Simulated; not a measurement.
## Lattice dynamics of BaTe (model cell, started as zinc blende)

Aim: the vibrations of BaTe (model cell, started as zinc blende), their spectra, and whether the structure is stable.

Main program and level: unnamed code; DFT PBEsol, scalar-relativistic, plane waves, norm-conserving pseudopotentials.

The structure was built from a prototype and need not be the compound's stable phase.

## Step 1: Starting point

It takes space group F-43m (No. 216, cubic). The conventional cell has a = 7.728 Å, b = 7.728 Å, c = 7.728 Å, α = 90.00°, β = 90.00°, γ = 90.00°. Ba has 4 Te at 3.35 Å nearest. Nearest to Te lie 4 Ba at 3.35 Å. Farther neighbours and most contacts between anions are not listed.

## Step 2: Relaxation

The cell and atoms are relaxed, since residual forces and stress would shift the frequencies.

input.yaml reads:

```yaml
crystal:
  lattice:
    - [0.0, 3.86409, 3.86409]
    - [3.86409, 0.0, 3.86409]
    - [3.86409, 3.86409, 0.0]
  atoms:
    - { symbol: Ba, position: [0.0, 0.0, 0.0] }
    - { symbol: Te, position: [0.25, 0.25, 0.25] }
kpoints:
  mp_grid: { grid: [6, 6, 6] }
hamiltonian:
  xc: pbesol
  pseudopotentials: { kind: nc }
scf:
  occupations: { method: gaussian, width: 0.02 }
output:
  forces: true
  stress: true
  eigenvalues: true
relax:
  adjacent_minimum: "off"
  f_tol: 0.005
  max_steps: 80
  cell: { stress_tol: 0.05 }
```

Started as:

```bash
$ dft run input.yaml --threads 4 --pin off --max-ram 7168MiB --backend cpu --events-out ev --progress --plain --runs-dir out
```

Numbers of over 12 decimals in the logs are rounded to 6 here.

Output:

```text
Engine: dft, x86_64-unknown-linux-gnu
Pseudopotentials: kind: nc
Pseudopotential: Ba, nc, valence charge 10, recommended cutoff 770 eV (normal), Ba.nc.paw (PseudoDojo's, or run here from an input of PseudoDojo's: the run reads no file of this project's for it)
Pseudopotential: Te, nc, valence charge 16, recommended cutoff 1120 eV (normal), Te.nc.paw (PseudoDojo's, or run here from an input of PseudoDojo's: the run reads no file of this project's for it)
Functional definition: PBEsol
  exchange = pbesol_x
  correlation = pbesol_c
Crystal: 2 atoms, lattice volume = 115.391 Å³
Basis set: ecut = 1120 eV, 9841 PW (Γ), exchange–correlation on 120×120×120 points (8 copies of the dense FFT grid, shifted against one another)
Bands: 17, of which v1, the nominal top of the filled ones, is band 13 counted from 1 (12 counted from 0)
Symmetry: 24 space group operations
Space group: F-43m (ITA 216), of the structure as read, at distance tolerance 4.9e-5 Å
k-points: 16 of 216 (time reversal used)
Non-local potential: Ba, projectors of the file, l = 0: 2, l = 1: 2, l = 2: 2, l = 3: 2
Non-local potential: Te, projectors of the file, l = 0: 3, l = 1: 2, l = 2: 2, l = 3: 2
Initial density: superposition of atomic densities (chi_scale 0.1, normalization cell, long waves kept (reshape's long-wave potential 0.00 eV rms))
Initial wavefunctions: pseudopotential atomic-orbital guess
Functional: x = pbesol(κ = 0.804, μ = 0.123457), c = pbesol(β = 0.046)
SCF iter   1: F=—  HF=-3612.104725 eV  |F-HF|=—  |Δ(HF+E_count)|=         —  Δρ=2.84e-2  dr2=1.80e0  ethr=3.10e-3  ⟨swp⟩=16.4  Hψ=2882  notcnv=0
preconditioner: auto → none  [insulator: Δε(μ)=2.205 eV  Ē_g=6.021 eV  σ=0.020 eV  W_gap=1.00  n_scr=14 (ndim 8)  ℏωp=9.8 eV  f_vac=0.012  D(μ)=0.00/eV (n_scr^D=0)  ε∞_Penn≈3.6]
SCF iter   2: F=—  HF=-3611.449292 eV  |F-HF|=—  |Δ(HF+E_count)|=   6.55e-1  Δρ=8.73e-3  dr2=1.97e-1  ethr=3.10e-3  ⟨swp⟩=4.8  Hψ=821  notcnv=0
SCF iter   3: F=—  HF=-3611.417985 eV  |F-HF|=—  |Δ(HF+E_count)|=   3.13e-2  Δρ=3.85e-3  dr2=2.10e-2  ethr=7.59e-4  ⟨swp⟩=2.7  Hψ=399  notcnv=0
SCF iter   4: F=—  HF=-3611.423368 eV  |F-HF|=—  |Δ(HF+E_count)|=   5.38e-3  Δρ=9.00e-4  dr2=8.37e-4  ethr=8.08e-5  ⟨swp⟩=3.9  Hψ=509  notcnv=0
SCF iter   5: F=—  HF=-3611.424297 eV  |F-HF|=—  |Δ(HF+E_count)|=   9.29e-4  Δρ=1.11e-4  dr2=1.56e-5  ethr=3.22e-6  ⟨swp⟩=3.8  Hψ=512  notcnv=0
SCF iter   6: F=—  HF=-3611.424111 eV  |F-HF|=—  |Δ(HF+E_count)|=   1.86e-4  Δρ=2.77e-5  dr2=3.96e-7  ethr=5.98e-8  ⟨swp⟩=2.8  Hψ=449  notcnv=0
SCF iter   7: F=-3611.424112 eV  HF=-3611.424112 eV  |F-HF|=6.50e-9  |Δ(HF+E_count)|=   1.20e-6  Δρ=4.50e-6  dr2=1.54e-8  ethr=3.85e-10  ⟨swp⟩=14.3  Hψ=2103  notcnv=0
SCF 1 converged in 7 iterations: F = -3611.424112 eV  dr2 = 1.54e-8
relax step   1: F+E_penalty+E_count = -3611.42411223 eV  Δ(F+E_penalty+E_count) = +0.000e0 eV  max|allowed force component| = 1.850e-16 eV/Å  Δτ_max = 0.0000 Å  P = -0.181 GPa  Ω = 115.391 Å³  (7 SCF iters, dr2 threshold 1.00e-7 eV, accepted)
Crystal: 2 atoms, lattice volume = 114.507 Å³
Basis set: ecut = 1120 eV, 9721 PW (Γ), exchange–correlation on 120×120×120 points (8 copies of the dense FFT grid, shifted against one another)
Initial density: handed on by an earlier stage of this run
Initial wavefunctions: those handed on with the density
iter 1 solved again at ethr=9.27e-7 eV; its pass at ethr=3.10e-3 eV (dr2=2.41e-4 eV) is discarded
SCF iter   1: F=—  HF=-3611.424954 eV  |F-HF|=—  |Δ(HF+E_count)|=         —  Δρ=2.17e-4  dr2=1.48e-4  ethr=9.27e-7  ⟨swp⟩=3.9  Hψ=2763  notcnv=0
preconditioner: auto → none  [insulator: Δε(μ)=2.492 eV  Ē_g=10.804 eV  σ=0.020 eV  W_gap=1.00  n_scr=14 (ndim 8)  ℏωp=13.0 eV  f_vac=0.202  D(μ)=0.00/eV (n_scr^D=0)  ε∞_Penn≈2.4]
SCF iter   2: F=—  HF=-3611.424930 eV  |F-HF|=—  |Δ(HF+E_count)|=   2.45e-5  Δρ=9.24e-5  dr2=1.96e-5  ethr=5.69e-7  ⟨swp⟩=2.4  Hψ=405  notcnv=0
SCF iter   3: F=—  HF=-3611.424730 eV  |F-HF|=—  |Δ(HF+E_count)|=   2.00e-4  Δρ=4.44e-5  dr2=3.40e-6  ethr=7.53e-8  ⟨swp⟩=2.0  Hψ=336  notcnv=0
SCF iter   4: F=—  HF=-3611.424734 eV  |F-HF|=—  |Δ(HF+E_count)|=   3.88e-6  Δρ=9.96e-6  dr2=2.37e-7  ethr=1.31e-8  ⟨swp⟩=2.0  Hψ=332  notcnv=0
SCF iter   5: F=-3611.424734 eV  HF=-3611.424734 eV  |F-HF|=7.11e-9  |Δ(HF+E_count)|=   3.71e-7  Δρ=1.17e-6  dr2=3.69e-9  ethr=3.16e-10  ⟨swp⟩=11.3  Hψ=1649  notcnv=0
SCF 2 converged in 5 iterations: F = -3611.424734 eV  dr2 = 3.69e-9
relax step   2: F+E_penalty+E_count = -3611.42473401 eV  Δ(F+E_penalty+E_count) = -6.218e-4 eV  max|allowed force component| = 4.626e-17 eV/Å  Δτ_max = 0.0000 Å  P = -0.029 GPa  Ω = 114.507 Å³  energy of the carried Pulay correction = +3.736e-5 eV  (5 SCF iters, dr2 threshold 8.22e-8 eV, accepted)
Initial wavefunctions: pseudopotential atomic-orbital guess (no wavefunctions were taken with the density)
iter 1 solved again at ethr=2.01e-6 eV; its pass at ethr=3.10e-3 eV (dr2=5.22e-4 eV) is discarded
SCF iter   1: F=—  HF=-3611.424893 eV  |F-HF|=—  |Δ(HF+E_count)|=         —  Δρ=8.17e-6  dr2=1.18e-8  ethr=2.01e-6  ⟨swp⟩=5.1  Hψ=3642  notcnv=0
eigensolver tolerance schedule: the retry pair's looser diagonalisation over-reported the residual by 44266.64 of it (diagonalisation noise at an unbounded share of the residual, at the tolerance the schedule requests for it); recorded, not acted on — ethr = c·dr2/N_el stays at c = 1.0e-1
preconditioner: auto → none  [insulator: Δε(μ)=2.503 eV  Ē_g=10.807 eV  σ=0.020 eV  W_gap=1.00  n_scr=14 (ndim 8)  ℏωp=13.0 eV  f_vac=0.204  D(μ)=0.00/eV (n_scr^D=0)  ε∞_Penn≈2.4]
SCF iter   2: F=—  HF=-3611.424699 eV  |F-HF|=—  |Δ(HF+E_count)|=   1.94e-4  Δρ=4.68e-6  dr2=1.01e-8  ethr=4.53e-11  ⟨swp⟩=5.0  Hψ=911  notcnv=0
SCF iter   3: F=—  HF=-3611.424699 eV  |F-HF|=—  |Δ(HF+E_count)|=   1.71e-9  Δρ=3.50e-6  dr2=4.04e-9  ethr=3.90e-11  ⟨swp⟩=1.9  Hψ=297  notcnv=0
SCF iter   4: F=—  HF=-3611.424699 eV  |F-HF|=—  |Δ(HF+E_count)|=   4.44e-9  Δρ=5.56e-7  dr2=6.89e-10  ethr=1.55e-11  ⟨swp⟩=2.9  Hψ=484  notcnv=0
SCF iter   5: F=—  HF=-3611.424699 eV  |F-HF|=—  |Δ(HF+E_count)|=  1.45e-10  Δρ=4.12e-7  dr2=1.45e-10  ethr=2.65e-12  ⟨swp⟩=2.0  Hψ=336  notcnv=0
SCF iter   6: F=-3611.424699 eV  HF=-3611.424699 eV  |F-HF|=6.37e-12  |Δ(HF+E_count)|=  6.37e-12  Δρ=1.18e-7  dr2=1.93e-11  ethr=1.00e-12  ⟨swp⟩=9.2  Hψ=1721  notcnv=0
SCF 3 converged in 6 iterations: F = -3611.424699 eV  dr2 = 1.93e-11
relax step   3: F+E_penalty+E_count = -3611.42469876 eV  Δ(F+E_penalty+E_count) = +3.526e-5 eV  max|allowed force component| = 4.395e-17 eV/Å  Δτ_max = 0.0000 Å  P = -0.030 GPa  Ω = 114.507 Å³  stress off target by 2.98e-2 GPa  SCF on the basis re-selected at this cell (its energy is not comparable with the rows above)  (6 SCF iters)
basis re-selected at this cell: Δ(F+E_penalty+E_count) = +3.526e-5 eV, ΔP = -0.000 GPa vs the last step (what re-selecting the basis moved, of the pressure what is left beyond the Pulay correction that the steps carried, after the strain that the cell walked since its last selection, with what the two solves' SCF thresholds leave and, on support functions, any second-order correction that the steps lacked; it is no m [...]
SCF converged after 6 iterations
Free energy (F): -3611.424699 eV
Harris-Foulkes:  -3611.424699 eV  (|F-HF|=6.37e-12)
Internal energy: -3611.424699 eV  (E = F + TS)
E sigma→0 (E₀):  -3611.424699 eV
Fermi energy:    4.593390 eV
--- Per-component energies (eV) ---
  E_band       = -401.672066
  E_kinetic    = 1723.572460
  E_local      = -3189.580028  (includes V_loc(G=0)·N_el)
  E_nonlocal   = -697.246418
  E_hartree    = 1155.879783
  E_xc         = -839.840592
  E_vxc        = -550.177842  (∫ρ·V_xc dr)
  E_ewald      = -1764.209904
  E_smearing   = -0.000000  (= −TS)
  E_closure    = 0.000000  (closes the sum)
  Σ components = -3611.424699   (vs F -3611.424699, Δ=0.00e0)
--- Forces (eV/Å), atoms counted from 1 ---
  atom   1  Ba     0.00000000    -0.00000000    -0.00000000
  atom   2  Te     0.00000000     0.00000000     0.00000000
  max |Σ_I F_I| component: 3.70e-17 eV/Å
--- Stress (GPa, compression-positive) ---
       -0.029822      -0.000000      -0.000000
       -0.000000      -0.029822       0.000000
       -0.000000       0.000000      -0.029822
  P = ⅓ Tr σ = -0.0298 GPa (-0.298 kbar)
--- Band table (eV; the first three rows and the last of 16) ---
  k-point 0: bands = [... 9 lower, -5.4936, 2.8457, 2.8457, 2.8457, 5.8446, 7.5142, 7.5142, 9.3727]
  k-point 1: bands = [... 9 lower, -5.4057, 2.7053, 2.8998, 2.8998, 6.3936, 7.3778, 7.3778, 9.1461]
  k-point 2: bands = [... 9 lower, -5.2412, 2.5878, 3.0015, 3.0015, 7.2140, 7.4194, 7.4194, 8.3548]
  k-point 15: bands = [... 9 lower, -5.0537, 2.5027, 3.0372, 3.3417, 6.2013, 7.1372, 8.1534, 8.4856]
--- Relaxed structure (2 steps of the walk, 2 accepted, 1 SCFs on fresh bases) ---
  F+E_penalty+E_count = -3611.42469876 eV   max|allowed force component| = 4.395e-17 eV/Å   (the final SCF, on the basis selected at the relaxed cell)
  cell:  # Å, volume = 114.5074 Å³
    - [0, 3.854202, 3.854202]
    - [3.854202, 0, 3.854202]
    - [3.854202, 3.854202, 0]
  atoms:
    - { symbol: Ba, position: [0, 0, 0] }
    - { symbol: Te, position: [0.25, 0.25, 0.25] }
```

It took 12 s on 4 threads of Intel Xeon Platinum 8488C (Sapphire Rapids), shared host; peak memory 0.74 GiB; 42 s of CPU time.

Relaxation path:

| step | energy less that of the first step (eV) | largest force component (eV/Å) | pressure (GPa) | volume (Å³) |
| --- | --- | --- | --- | --- |
| 1 | 0.0000 | 0.0000 | -0.18 | 115.39 |
| 2 | -0.0006 | 0.0000 | -0.03 | 114.51 |
| 3* | -0.0006 | 0.0000 | -0.03 | 114.51 |

Relaxation steps marked * repeat the geometry before them on a plane-wave basis chosen anew for their cell, so energy and pressure can jump there.

The run keeps the 24 symmetry operations that it works with, so distortions that break them were not tested.

```csv
"conventional cell, symmetrised",before,after,change
a (Å),7.728,7.708,-0.3 %
b (Å),7.728,7.708,-0.3 %
c (Å),7.728,7.708,-0.3 %
volume (Å³/atom),57.70,57.25,-0.8 %
```

The relaxed structure:

```xyz
2
Lattice="0.0000 3.8542 3.8542 3.8542 0.0000 3.8542 3.8542 3.8542 0.0000" Properties=species:S:1:pos:R:3 pbc="T T T"
Ba    0.0000    0.0000    0.0000
Te    1.9271    1.9271    1.9271
```

Numbers from this step:

```yaml
pressure: -0.02982 GPa
gap_on_the_k_mesh: 2.503 eV
volume_per_atom: 57.25 Å³
direct_gap_on_mesh: 2.860 eV
```

In this step the volume went from 57.70 to 57.25 Å³/atom.

## Step 3: Tight relaxation

Phonons need a cell at rest on their own settings, so the relaxation is repeated with tight tolerances on forces and stress, using the mesh and the filling of the phonon run that follows.

input.yaml, the sections that differ from step 2:

```yaml
crystal:
  lattice:
    - [0.0, 3.8542024103, 3.8542024103]
    - [3.8542024103, 0.0, 3.8542024103]
    - [3.8542024103, 3.8542024103, 0.0]
  atoms:
    - { symbol: Ba, position: [0.0, 0.0, 0.0] }
    - { symbol: Te, position: [0.25, 0.25, 0.25] }
scf:
  occupations: { method: fixed }
relax:
  adjacent_minimum: "off"
  f_tol: 0.001
  max_steps: 60
  cell: { stress_tol: 0.01 }
# kpoints, hamiltonian, output: as in step 2
```

Output:

```text
[...]
Crystal: 2 atoms, lattice volume = 114.507 Å³
Basis set: ecut = 1120 eV, 9721 PW (Γ), exchange–correlation on 120×120×120 points (8 copies of the dense FFT grid, shifted against one another)
Bands: 17, of which v1, the nominal top of the filled ones, is band 13 counted from 1 (12 counted from 0)
Symmetry: 24 space group operations
[...]
k-point 15: bands = [... 9 lower, -5.0437, 2.5105, 3.0461, 3.3514, 6.2102, 7.1478, 8.1654, 8.4978]
--- Relaxed structure (2 steps of the walk, 2 accepted, 1 SCFs on fresh bases) ---
[...]
cell:  # Å, volume = 114.3640 Å³
    - [0, 3.852593, 3.852593]
    - [3.852593, 0, 3.852593]
    - [3.852593, 3.852593, 0]
  atoms:
    - { symbol: Ba, position: [0, 0, 0] }
    - { symbol: Te, position: [0.25, 0.25, 0.25] }
[key lines of the parts left out:]
SCF converged after 8 iterations
Free energy (F): -3611.424713 eV
Fermi energy:    3.351433 eV
P = ⅓ Tr σ = -0.0047 GPa (-0.047 kbar)
```

Run time: 13 s. Hardware: 4 threads; peak memory 0.71 GiB.

Little changed from the start: no atom moved by 0.005 Å and no cell edge by 0.1 %.

This step gave:

* pressure: -0.004663 GPa
* gap on the k-mesh: 2.504 eV
* volume per atom: 57.18 Å³
* direct gap on mesh: 2.859 eV

The forces vanish by symmetry and the pressure is -0.005 GPa, within the tolerances set. The cell now holds 57.18 Å³/atom.

(Part 1 of 3 ends here.)

[Logs are printed without paths, hosts, clocks, repeated set-up lines and the standing remarks that a program may print on its own settings, such as how far it seeks lower states.]

[Hosts, paths, dates, database ids (printed as entryN), source tags and the programs' standing remarks are cut or masked in the printed files.]
